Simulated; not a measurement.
A series of runs on Te2Mo (2H monolayer).

The cell holds 3 atoms: 1 Mo and 2 Te. Cell: a = 3.555 Å, b = 3.555 Å, c = 30.400 Å, α = 90.0°, β = 90.0°, γ = 120.0°. Vacuum lies along c.

```xyz
3
Lattice="3.5550 0.0000 0.0000 -1.7775 3.0787 0.0000 0.0000 0.0000 30.4000" Properties=species:S:1:pos:R:3
Mo    0.0000    2.0525   15.2000
Te    1.7775    1.0262   17.0078
Te    1.7775    1.0262   13.3922
```

The structure was relaxed with PBE. The runs that relaxed it are not among those shown. Spin-orbit coupling is left out unless a run names it. PAW set soft_2, made with PBE.

G0W0 on PBE, 9×9×1 mesh, default PAW files, bands and screening cutoff raised together. Program: an electronic-structure code.

```
               run  1000 / bands  G0W0 gap (eV)
1624 bands, 165 eV        0.6158          1.602
  428 bands, 66 eV         2.336          1.598
  166 bands, 33 eV         6.024          1.578
```

Q: Fit the values against 1000 / bands by a straight line and predict the withheld run, 894 bands, 110 eV (1000 / bands = 1.119). How good is the prediction?

Least squares: the means are x = 2.992 and y = 1.593 eV; Σ(x − x̄)(y − ȳ) = -0.06927 and Σ(x − x̄)² = 15.27, so the slope is -0.004537.

G0W0: 1.606 −0.00454 x eV, with an r.m.s. residual of 0.002 eV. It predicts 1.601 eV; the run gave 1.604 eV, a miss of +0.003 eV, 12 % of the range of the series.

The intercept estimates the gap at the basis limit on this mesh.

Limits: not at the basis limit; coarse mesh for a sheet; no spin-orbit coupling.

[Paths, hosts, dates, memory and timing lines, banners, echoed tables and standing remarks are left out of the program output.]

Measured cost of this study's runs, whether or not they are used above (G0W0, PBE, Te2Mo, 3 atoms, k-mesh 9×9×1, cutoff 420 eV, contour deformation), all on 1 × NVIDIA H100 80GB HBM3 (shared by up to 6 runs) with 3 threads of AMD EPYC 7R13 (Zen 3), shared host:

| empty bands | screening cutoff | wall time |
| --- | --- | --- |
| 871 | 110 eV | 2.2 min |
| 405 | 66 eV | 74 s |
| 143 | 33 eV | 30 s |
| 1601 | 165 eV | 6.4 min |

[Logs are printed without paths, hosts, clocks, repeated set-up lines and the standing remarks that a program may print on its own settings, such as how far it seeks lower states.]

[Runs of the session that timed out or met a known fault of the program may be left out.]

[Cells called generated may have been cut or substituted from an entry of the Crystallography Open Database or the Materials Project.]

[Hosts, paths, dates, database ids (printed as entryN), source tags and the programs' standing remarks are cut or masked in the printed files.]
